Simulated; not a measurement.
# CrGe2As4 bilayer (AB) in a perpendicular field, part 2 of 3

Aim: how the CrGe2As4 bilayer (AB) screens a field along its normal, and what the field does to its bands. A positive field points along +c.

Plane-wave DFT, PBE-D3(BJ), built-in PAW.

So far. Step 2 (Relaxing the slab): The lattice constant a goes from 3.730 to 3.671 Å.

## 3. Single point, field 0

A sawtooth potential applies the field, turning back in the middle of the vacuum. With the dipole correction the typed value is the field outside the slab. The induced dipole is small, so the SCF threshold is tight.

The cell differs from the one that the last finished run ended in (c 71.357 → 40.740 Å).

Input file input.yaml:

```yaml
crystal:
  lattice:
    - [3.6714496019, 0.0, 0.0]
    - [-1.835724801, 3.179568624, 0.0]
    - [0.0, 0.0, 40.7397426973]
  atoms:
    - { symbol: As, position: [0.0, 0.0, 0.2209145027], spin: -0.01 }
    - { symbol: Ge, position: [0.3333333333, 0.6666666667, 0.2498804271], spin: 0.01 }
    - { symbol: As, position: [0.3333333333, 0.6666666667, 0.3099048278], spin: -0.11 }
    - { symbol: Cr, position: [0.0, 0.0, 0.3431790846], spin: 2.06 }
    - { symbol: As, position: [0.3333333333, 0.6666666667, 0.3763675772], spin: -0.11 }
    - { symbol: Ge, position: [0.3333333333, 0.6666666667, 0.4363518115], spin: 0.01 }
    - { symbol: As, position: [0.0, 0.0, 0.4654340459], spin: -0.01 }
    - { symbol: As, position: [0.3333333333, 0.6666666667, 0.5346516226], spin: 0.01 }
    - { symbol: Ge, position: [0.6666666667, 0.3333333333, 0.5635742661], spin: -0.01 }
    - { symbol: As, position: [0.6666666667, 0.3333333333, 0.6236050218], spin: 0.11 }
    - { symbol: Cr, position: [0.3333333333, 0.6666666667, 0.6568423608], spin: -2.06 }
    - { symbol: As, position: [0.6666666667, 0.3333333333, 0.6900904626], spin: 0.11 }
    - { symbol: Ge, position: [0.6666666667, 0.3333333333, 0.7501171196], spin: -0.01 }
    - { symbol: As, position: [0.3333333333, 0.6666666667, 0.7790854973], spin: 0.01 }
magnetization:
  spin_polarized: true
kpoints:
  mp_grid: { grid: [12, 12, 1] }
  band_path:
    path: [[0, 0, 0], [0.5, 0, 0], [0.33333333, 0.33333333, 0], [0, 0, 0]]
    npoints: 16
hamiltonian:
  xc: pbe
  dispersion: d3bj
scf:
  occupations: { method: fermi_dirac, width: 0.02585 }
  convergence: { dr2_threshold: 1.0e-10 }
efield:
  axis: 3
  dipole_correction: true
  ramp_position: 0.97
  ramp_width: 0.06
  amplitude: 0
output:
  dos: { projected: true, e_range: [-6, 5] }
  bader: true
  write_potential: true
  write_density: true
  volumetric_format: npy
  elf: true
```

On the command line:

```
$ dft run input.yaml --threads 4 --pin off --max-ram 12288MiB --backend cpu --events-out ev --progress --plain --runs-dir out
```

Numbers of over 12 decimals in the logs are rounded to 6 here.

The program printed:

```text
[...]
Crystal: 14 atoms, lattice volume = 475.581 Å³
Basis set: ecut = 420 eV, 9305 PW (Γ)
Bands: 126, of which v1, the nominal top of the filled ones, is band 102 counted from 1 (101 counted from 0)
Symmetry: 6 space group operations
k-points: 19 of 144 (time reversal used)
[...]
Starting moments: Σ|m| = 4.64 μB on 14 of 14 sites
[...]
SCF iter   1: F=—  HF=-62781.554094 eV  |F-HF|=—  |Δ(HF+E_count)|=         —  Δρ=3.33e-2 (↑3.33e-2 ↓3.33e-2)  dr2=1.13e1  dr2_m=2.39e0  M=0.003 μB ∫|m|=1.829 μB  β_m=0.30  ethr=3.10e-3  p=0.000 e·Å  D=1.53e-8 V/Å  ΔV_dip=-0.00 eV  dr2_dipole=5.57e-4  V_vac-E_F(+/−)=5.16/5.16 eV  ⟨swp⟩=6.9  Hψ=17145  notcnv=0  defer=189
[...]
efield: sawtooth ramp at fractional position 0.9700 (set: `efield.ramp_position`, or a place that a band, a saddle search or an elastic batch's reference lends), width 0.0600; the density the first Hamiltonian is built on has a dipole p = 0.000 e·Å; the dipole correction subtracts the counter field D = 1.53e-8 V/Å, which shifts the + side's vacuum level by -0.00 eV against the − side's; the planar-averaged density in the ramp window peaks in size at 1.2e-6 e/Å³
[...]
SCF iter   2: F=—  HF=-62784.511359 eV  |F-HF|=—  |Δ(HF+E_count)|=    2.96e0  Δρ=1.84e-2 (↑1.83e-2 ↓1.84e-2)  dr2=2.81e0  dr2_m=8.61e-1  M=0.012 μB ∫|m|=2.034 μB  β_m=0.46  ethr=3.10e-3  p=-0.000 e·Å  D=-7.76e-5 V/Å  ΔV_dip=0.00 eV  dr2_dipole=3.55e-4  V_vac-E_F(+/−)=4.91/4.91 eV  ⟨swp⟩=2.8  Hψ=9706  notcnv=0  defer=575
density mixer auto → msr1: a metal under ldos (density of states about μ 0.79 of a free-electron gas's, 132 screened modes)
SCF iter   3: F=—  HF=-62788.569541 eV  |F-HF|=—  |Δ(HF+E_count)|=    4.06e0  Δρ=3.83e-3 (↑3.82e-3 ↓3.83e-3)  dr2=1.56e-1  dr2_m=1.97e-2  M=0.002 μB ∫|m|=2.543 μB  β_m=0.58  ethr=1.38e-3  p=-0.000 e·Å  D=-1.15e-4 V/Å  ΔV_dip=0.00 eV  dr2_dipole=1.52e-4  V_vac-E_F(+/−)=4.82/4.81 eV  ⟨swp⟩=3.2  Hψ=9748  notcnv=0  defer=575
[...]
SCF iter  20: F=-62789.351772 eV  HF=-62789.351772 eV  |F-HF|=1.46e-10  |Δ(HF+E_count)|=  2.18e-11  Δρ=2.09e-8 (↑1.59e-8 ↓2.09e-8)  dr2=9.02e-12  dr2_m=7.10e-13  M=0.004 μB ∫|m|=5.535 μB  ethr=1.00e-12  p=-0.002 e·Å  D=-7.52e-4 V/Å  ΔV_dip=0.03 eV  dr2_dipole=8.58e-14  V_vac-E_F(+/−)=4.81/4.78 eV  ⟨swp⟩=10.4  Hψ=17312  notcnv=0
[...]
SCF 1 converged in 20 iterations: F = -62789.351772 eV  dr2 = 9.02e-12
[...]
NSCF: frozen V_eff on 49 k-points
efield: sawtooth ramp at fractional position 0.9700 (kept from the solve that this one continues, or follows in the run), width 0.0600; the density the first Hamiltonian is built on has a dipole p = -0.002 e·Å; the dipole correction subtracts the counter field D = -7.52e-4 V/Å, which shifts the + side's vacuum level by +0.03 eV against the − side's; the planar-averaged density in the ramp window peaks in size at 1.2e-6 e/Å³
SCF converged after 20 iterations
Magnetization: 0.0040 μB (102.0020 up, 101.9980 down)
Absolute magnetization: 5.5197 μB (∫|ρ↑−ρ↓|, with the PAW one-centre terms)
[...]
Per-site moments (μB) at R_I (Å): [(-0.00672693, 1.000747), (0.00892061, 1.000747), (-0.114744, 1.008719), (2.069902, 1.037118), (-0.112523, 1.008044), (0.00989994, 1.001699), (-0.0062204, 1.001699), (0.0072273, 1.000393), (-0.00958964, 1.000393), (0.113563, 1.008825), (-2.069417, 1.037560), (0.114849, 1.008757), (-0.00892719, 1.000767), (0.00689653, 1.000767)]
Free energy (F): -62789.351772 eV
[...]
Internal energy: -62789.348971 eV  (E = F + TS)
E sigma→0 (E₀):  -62789.350372 eV
Entropy (-TS):   -0.002801 eV (-0.200 meV/atom)
Fermi energy:    4.291885 eV
Dipole field:    D = -0.000751 V/Å  (p = -0.001975 e·Å, saw-weighted, corrected)
Work function:   Φ+ = 4.8139 eV   Φ− = 4.7833 eV
Levels:          The Fermi level and band energies are counted from a zero that moves with the ramp; work functions are not
[...]
--- Band table (eV; the first three rows and the last of 38) ---
  k-point 0 ↑: bands = [... 98 lower, 4.0111, 4.1066, 4.1066, 5.1751, 6.0468, 6.2067, 6.3337, 6.5316, ... 20 higher]
  k-point 1 ↑: bands = [... 98 lower, 3.8436, 3.9743, 4.0889, 5.2779, 6.0412, 6.3134, 6.3904, 6.4716, ... 20 higher]
  k-point 2 ↑: bands = [... 98 lower, 3.4897, 3.6938, 3.8963, 5.1384, 5.3174, 5.7227, 5.9751, 6.1677, ... 20 higher]
  k-point 18 ↓: bands = [... 98 lower, 3.0911, 3.1431, 3.1522, 3.2026, 3.9952, 4.8672, 5.0458, 5.3778, ... 20 higher]
--- Bader charges: 14 sites ---
  site symbol  charge [e]  shift [e]    m [muB]
     0     As     -0.2927     0.0003    -0.0119
     1     Ge      0.3909     0.0003     0.0135
     2     As     -0.5361     0.0000    -0.1462
     3     Cr      0.8763     0.0001     2.2426
     4     As     -0.5344     0.0000    -0.1418
     5     Ge      0.3856     0.0003     0.0160
     6     As     -0.2896     0.0002    -0.0099
     7     As     -0.2851     0.0003     0.0112
     8     Ge      0.3834     0.0003    -0.0154
     9     As     -0.5359     0.0000     0.1434
    10     Cr      0.8759     0.0000    -2.2418
    11     As     -0.5359     0.0000     0.1458
    12     Ge      0.3906     0.0003    -0.0135
    13     As     -0.2927     0.0003     0.0121
  estimated error of the sums over rays = 4.9e-4 e
```

Elapsed: 93 s, on 4 threads of AMD EPYC 9R45 (Zen 5), shared host; peak memory 3.7 GiB.

This step gave:

```
energy at zero smearing        : -62789.3504 eV
total moment                   : 0 μB
work function, upper face      : 4.814 eV
work function, lower face      : 4.783 eV
dipole along the normal        : -0.001975 e·Å
step between the vacuum levels : 0.03061 eV
```

Running mean over a fixed 2.7 Å (it still follows the layers) of the planar mean; the ramp of the sawtooth is left out. Table of electron's electrostatic potential energy less the Fermi level by z:

| z (Å) | electron's electrostatic potential energy less the Fermi level (eV) |
| --- | --- |
| 4 | 4.78 |
| 5 | 4.78 |
| 6 | 4.73 |
| 7 | 3.90 |
| 8 | 1.20 |
| 9 | -3.24 |
| 10 | -4.29 |
| 11 | -2.81 |
| 12 | -1.19 |
| 13 | -4.00 |
| 14 | -5.21 |
| 15 | -3.89 |
| 16 | -1.18 |
| 17 | -2.94 |
| 18 | -4.40 |
| 19 | -3.22 |
| 20 | -0.0733 |
| 21 | -0.499 |
| 22 | -4.07 |
| 23 | -3.98 |
| 24 | -2.24 |
| 25 | -1.48 |
| 26 | -4.57 |
| 27 | -5.14 |
| 28 | -3.08 |
| 29 | -1.18 |
| 30 | -3.30 |
| 31 | -4.59 |
| 32 | -2.10 |
| 33 | 2.06 |
| 34 | 4.38 |
| 35 | 4.79 |
| 36 | 4.81 |
| 37 | 4.81 |

The density of states has structure finer than the step of the table below, so its rows give means over 0.2 eV, whole bins alone (the curve runs from -6 to 1.99 eV). Peaks (eV: height): total -2.80: 15.3, -2.33: 15.0, -1.70: 19.2, -1.56: 14.1, -1.37: 25.4, -1.15: 16.0, 1.69: 14.8; up -2.83: 7.90, -2.14: 7.50, -1.73: 9.35, -1.56: 8.27, -1.40: 9.57, 1.75: 8.94, 1.80: 7.48; down -2.80: 8.16, -2.33: 7.82, -1.70: 11.9, -1.45: 12.7, -1.37: 16.3, -1.15: 8.58, 1.69: 8.26.

The density of states by energy, zero at the Fermi level; means over each step; values in states/eV a cell:

| energy (eV) | total | up | down |
| --- | --- | --- | --- |
| -5.8 | 0.649 | 0.324 | 0.324 |
| -5.6 | 1.06 | 0.533 | 0.529 |
| -5.4 | 0 | 0 | 0 |
| -5.2 | 0 | 0 | 0 |
| -5.0 | 2.01 | 1.08 | 0.930 |
| -4.8 | 8.97 | 4.51 | 4.45 |
| -4.6 | 7.87 | 4.01 | 3.86 |
| -4.4 | 6.70 | 3.36 | 3.35 |
| -4.2 | 5.27 | 2.72 | 2.55 |
| -4.0 | 9.17 | 4.56 | 4.61 |
| -3.8 | 6.66 | 3.33 | 3.33 |
| -3.6 | 6.38 | 3.26 | 3.12 |
| -3.4 | 5.36 | 2.70 | 2.66 |
| -3.2 | 6.76 | 3.58 | 3.19 |
| -3.0 | 7.64 | 3.82 | 3.83 |
| -2.8 | 11.5 | 5.69 | 5.79 |
| -2.6 | 11.6 | 5.82 | 5.77 |
| -2.4 | 12.6 | 6.28 | 6.27 |
| -2.2 | 11.9 | 6.15 | 5.76 |
| -2.0 | 13.0 | 6.56 | 6.46 |
| -1.8 | 14.3 | 6.96 | 7.29 |
| -1.6 | 12.6 | 6.37 | 6.19 |
| -1.4 | 17.9 | 8.31 | 9.57 |
| -1.2 | 13.1 | 6.24 | 6.83 |
| -1.0 | 8.76 | 4.67 | 4.08 |
| -0.8 | 5.97 | 3.01 | 2.95 |
| -0.6 | 4.59 | 2.29 | 2.29 |
| -0.4 | 2.96 | 1.47 | 1.49 |
| -0.2 | 4.30 | 2.32 | 1.98 |
| 0.0 | 2.83 | 1.36 | 1.47 |
| 0.2 | 3.32 | 1.60 | 1.72 |
| 0.4 | 3.86 | 1.89 | 1.98 |
| 0.6 | 4.81 | 2.25 | 2.57 |
| 0.8 | 5.70 | 3.18 | 2.52 |
| 1.0 | 6.42 | 2.96 | 3.46 |
| 1.2 | 6.19 | 3.18 | 3.00 |
| 1.4 | 6.09 | 2.87 | 3.22 |
| 1.6 | 11.3 | 5.36 | 5.94 |
| 1.8 | 11.8 | 6.25 | 5.53 |

Projected DOS per atom over height of the atomic layer and energy from the Fermi level. Layers: As Ge As Cr As Ge As As Ge As Cr As Ge As from below.

Ten even steps from '_' (0.00 states/eV) to '@' (3.16 states/eV), each cell a mean:
```
......%%............%%......
......++............==......
____..--..________..==..____
______==____________==______
______==____________--______
______::____________::______
______::____________::______
..____--____....____--____..
::__::==::..::::..::++::__::
::..--@@--..::::..--@@--..::
--..--++::..::::..--++--..--
--..::--::..::::..::----..--
::..::--::..::::..::--::::::
::..::::::..::::..::::::..::
............................
............................
....::......::::......::....
__..::..::........::..::....
....::..::::......::..::....
____________________________
____________________________
____________________________
```
Columns: height of the atomic layer (Å) from 9 to 31.7 (not evenly spaced); rows upwards: energy from the Fermi level (eV) from -5.96 to 1.96.

Projected DOS per atom, spin up over height of the atomic layer and energy from the Fermi level. Layers: As Ge As Cr As Ge As As Ge As Cr As Ge As from below.

Ten even steps from '_' (0.00 states/eV) to '@' (2.45 states/eV), each cell a mean:
```
____......__________@@..__..
____......__________==______
____..::..__________::______
______--____________--______
______..____________--______
______::____________________
______::____________________
______--____________..______
..____--____..::__::--::__..
..__..@@..__....__::::::__..
::..::++..........::..::..::
......--..................::
......--....................
......::........__..__..__..
______..____....____________
______..____....__..__..__..
..........__....__..__..____
____..__..________..__..____
____................__..____
____________________________
____________________________
____________________________
```
Columns: height of the atomic layer (Å) from 9 to 31.7 (not evenly spaced); rows upwards: energy from the Fermi level (eV) from -5.96 to 1.96.

Projected DOS per atom, spin down over height of the atomic layer and energy from the Fermi level. Layers: As Ge As Cr As Ge As As Ge As Cr As Ge As from below.

Ten even steps from '0' (0.00 states/eV) to '9' (2.49 states/eV), each cell a mean:
```
00190000011100
00050000011100
00020000012100
00030000002000
00030000001000
00000000002000
00000000002000
00010000003000
10222011003001
10222011019101
21212111115112
21111111113112
11101111113111
11101011112111
00000011001000
00001011001000
11101011011100
00101000010100
00101111111100
00000000000000
00000000000000
00000000000000
```
Columns: height of the atomic layer (Å) from 9 to 31.7 (not evenly spaced); rows upwards: energy from the Fermi level (eV) from -5.96 to 1.96.

Deep bands are left out, so band numbers here count from the lowest band kept and differ from the log's. Electronic bands along the path, in eV, zero at the Fermi level; # counts the bands kept:

| point | up #20 | up #22 | up #23 | up #24 | down #21 | down #22 | down #23 | down #24 |
| --- | --- | --- | --- | --- | --- | --- | --- | --- |
| Γ | -0.19 | 0.88 | 1.75 | 1.91 | -0.21 | 0.89 | 1.73 | 1.94 |
| halfway | -0.90 | 0.39 | 0.60 | 1.13 | -0.78 | 0.43 | 0.56 | 1.16 |
| M | -1.37 | -0.67 | -0.05 | -0.03 | -1.06 | -0.64 | -0.04 | -0.02 |
| halfway | -1.39 | -0.90 | -0.29 | 0.41 | -1.26 | -0.87 | -0.25 | 0.41 |
| K | -1.18 | -1.12 | -0.28 | 0.63 | -1.14 | -1.09 | -0.30 | 0.58 |
| halfway | -1.03 | 0.21 | 0.52 | 0.59 | -0.78 | 0.24 | 0.53 | 0.58 |
| Γ | -0.19 | 0.88 | 1.75 | 1.91 | -0.21 | 0.89 | 1.73 | 1.94 |

Spin density in the ca plane at fractional y = 0.667, with atoms of Ge and As and Cr within 0.2 Å of it.

Ten even steps from '0' (-2.7 e/Å³) to '9' (0.0 e/Å³), each cell a mean:
```
99999999999999999999999999999999999999999999
99999999999999999999999999999999999999999999
99999999999999999999999999999999999999999999
99999999999999999999999999999999999999999999
99999999999999999999999879999999999999999999
99999999999999999999998636899999999999999999
99999999999999999999997304799999999999999999
99999999999999999999999747999999999999999999
99999999999999999999999989999999999999999999
99999999999999999999999999999999999999999999
```
Columns run along c (16.0 Å, from fractional 0.44 to 0.84 of the cell), rows up along a (3.7 Å). Atoms in or near the plane, at fractional coordinates: As at (0.53, 0.33), Cr at (0.66, 0.33), As at (0.78, 0.33).

ELF in the ca plane at fractional y = 0.667, with atoms of Ge and As and Cr within 0.2 Å of it. It is the smooth field of the valence electrons, not physical close to the nuclei.

Ten even steps from '0' (0.01) to '9' (0.92), each cell a mean:
```
55666510123454443346676324676543344454321100
45566520001344443346676424676643344443100000
56666410134555433345676323676543334555432210
56654212566666532135664212466421235666667642
34431015776666421013432343234310125666678885
13320037863355410001213797312100024553368997
02320048852244310001114998411100014542258998
13320037863355420001213786212100024553368997
45532115776666421013442232244310125666678875
56654212566666532135664212476531235666666542
```
Columns run along c (16.0 Å, from fractional 0.44 to 0.84 of the cell), rows up along a (3.7 Å). Atoms in or near the plane, at fractional coordinates: As at (0.53, 0.33), Cr at (0.66, 0.33), As at (0.78, 0.33).

Electrostatic potential energy in the ca plane at fractional y = 0.667, with atoms of Ge and As and Cr within 0.2 Å of it. With pseudopotentials it is smooth inside the atoms' cores, unlike the true potential.

Ten even steps from '0' (-30 eV) to '9' (9 eV), each cell a mean:
```
99999999987788999999998878899999999887789999
99999999887789999999998777899999999887788999
99999999987788899999998878899999998887789999
99999999998877788987778888877789877778899999
99999999998742247865555887555578742247899997
99999999998510015756984686489657510016899986
99999999998500005748995676599747400005899985
99999999998610016755884686488557610026899986
99999999998753358875446888644578753357899998
99999999988887789998778888877899987788889999
```
Columns run along c (16.0 Å, from fractional 0.13 to 0.52 of the cell; values clipped at the 3rd and 97th percentile), rows up along a (3.7 Å). Atoms in or near the plane, at fractional coordinates: Ge at (0.25, 0.33), As at (0.31, 0.33), As at (0.38, 0.33), Ge at (0.44, 0.33).

The work function of the upper face is 4.81 eV.

## 4. Single point, field 0.1 V/Å

Edit input.yaml of step 3 so:

```diff
@@ -38,6 +38,4 @@
   ramp_width: 0.06
-  amplitude: 0
+  amplitude: 0.1
 output:
-  dos: { projected: true, e_range: [-6, 5] }
-  bader: true
   write_potential: true
@@ -45,2 +43 @@
   volumetric_format: npy
-  elf: true
```

The program printed:

```text
[...]
Crystal: 14 atoms, lattice volume = 475.581 Å³
Basis set: ecut = 420 eV, 9305 PW (Γ)
Bands: 126, of which v1, the nominal top of the filled ones, is band 102 counted from 1 (101 counted from 0)
Symmetry: 6 space group operations
k-points: 19 of 144 (time reversal used)
[...]
Starting moments: Σ|m| = 4.64 μB on 14 of 14 sites
[...]
k-point 1 ↑: bands = [... 98 lower, 3.8501, 3.9852, 4.0928, 5.2876, 6.0307, 6.3021, 6.3821, 6.4673, ... 20 higher]
  k-point 2 ↑: bands = [... 98 lower, 3.4925, 3.7027, 3.8981, 5.1456, 5.3097, 5.7128, 5.9671, 6.1817, ... 20 higher]
  k-point 18 ↓: bands = [... 98 lower, 3.0795, 3.1452, 3.1657, 3.2097, 4.0021, 4.8748, 5.0391, 5.3655, ... 20 higher]
[key lines of the parts left out:]
SCF converged after 20 iterations
Magnetization: 0.0041 μB (102.0021 up, 101.9979 down)
Free energy (F): -62789.359582 eV
Fermi energy:    4.292134 eV
Dipole field:    D = 0.060183 V/Å  (p = 0.158174 e·Å, saw-weighted, corrected)
```

Elapsed: 71 s, on 4 threads; peak memory 3.7 GiB; 4.7 min of CPU time.

The dipole is 0.158 e·Å, 0.160 e·Å from its value without field.

## 5. Single point, field -0.1 V/Å

Edit input.yaml of step 4 so:

```diff
@@ -38,3 +38,3 @@
   ramp_width: 0.06
-  amplitude: 0.1
+  amplitude: -0.1
 output:
```

The program printed:

```text
[...]
Crystal: 14 atoms, lattice volume = 475.581 Å³
Basis set: ecut = 420 eV, 9305 PW (Γ)
Bands: 126, of which v1, the nominal top of the filled ones, is band 102 counted from 1 (101 counted from 0)
Symmetry: 6 space group operations
k-points: 19 of 144 (time reversal used)
[...]
Starting moments: Σ|m| = 4.64 μB on 14 of 14 sites
[...]
k-point 1 ↑: bands = [... 98 lower, 3.8360, 3.9632, 4.0847, 5.2671, 6.0509, 6.3239, 6.3983, 6.4734, ... 20 higher]
  k-point 2 ↑: bands = [... 98 lower, 3.4864, 3.6840, 3.8943, 5.1299, 5.3248, 5.7322, 5.9827, 6.1515, ... 20 higher]
  k-point 18 ↓: bands = [... 98 lower, 3.0992, 3.1380, 3.1436, 3.1946, 3.9873, 4.8586, 5.0521, 5.3895, ... 20 higher]
[key lines of the parts left out:]
SCF converged after 20 iterations
Magnetization: 0.0040 μB (102.0020 up, 101.9980 down)
Free energy (F): -62789.359976 eV
Fermi energy:    4.291078 eV
Dipole field:    D = -0.061670 V/Å  (p = -0.162084 e·Å, saw-weighted, corrected)
```

Wall time 72 s (4 threads); peak memory 3.7 GiB; 4.7 min of CPU time.

The dipole is -0.162 e·Å, -0.160 e·Å from its value without field.

## 6. Atoms held, field 0.2 V/Å

Edit input.yaml of step 5 so:

```diff
@@ -38,3 +38,3 @@
   ramp_width: 0.06
-  amplitude: -0.1
+  amplitude: 0.2
 output:
```

The program printed:

```text
[...]
Crystal: 14 atoms, lattice volume = 475.581 Å³
Basis set: ecut = 420 eV, 9305 PW (Γ)
Bands: 126, of which v1, the nominal top of the filled ones, is band 102 counted from 1 (101 counted from 0)
Symmetry: 6 space group operations
k-points: 19 of 144 (time reversal used)
[...]
Starting moments: Σ|m| = 4.64 μB on 14 of 14 sites
[...]
k-point 1 ↑: bands = [... 98 lower, 3.8555, 3.9954, 4.0961, 5.2961, 6.0193, 6.2902, 6.3736, 6.4608, ... 20 higher]
  k-point 2 ↑: bands = [... 98 lower, 3.4945, 3.7107, 3.8996, 5.1513, 5.3018, 5.7023, 5.9589, 6.1932, ... 20 higher]
  k-point 18 ↓: bands = [... 98 lower, 3.0663, 3.1478, 3.1782, 3.2161, 4.0078, 4.8812, 5.0321, 5.3528, ... 20 higher]
[key lines of the parts left out:]
SCF converged after 19 iterations
Magnetization: 0.0043 μB (102.0021 up, 101.9979 down)
Free energy (F): -62789.383410 eV
Fermi energy:    4.291560 eV
Dipole field:    D = 0.121148 V/Å  (p = 0.318405 e·Å, saw-weighted, corrected)
```

The job ended after 71 s (4 threads; peak memory 3.7 GiB; 4.6 min of CPU time).

The dipole is 0.318 e·Å, 0.320 e·Å from its value without field.

(Part 2 of 3 ends here.)

[Logs are printed without paths, hosts, clocks, repeated set-up lines and the standing remarks that a program may print on its own settings, such as how far it seeks lower states.]

[Hosts, paths, dates, database ids (printed as entryN), source tags and the programs' standing remarks are cut or masked in the printed files.]

[Maps of the electrostatic potential energy from the program leave out the sawtooth potential of an applied field or a dipole correction, so their vacuum need not be flat; planar profiles and work functions include it.]
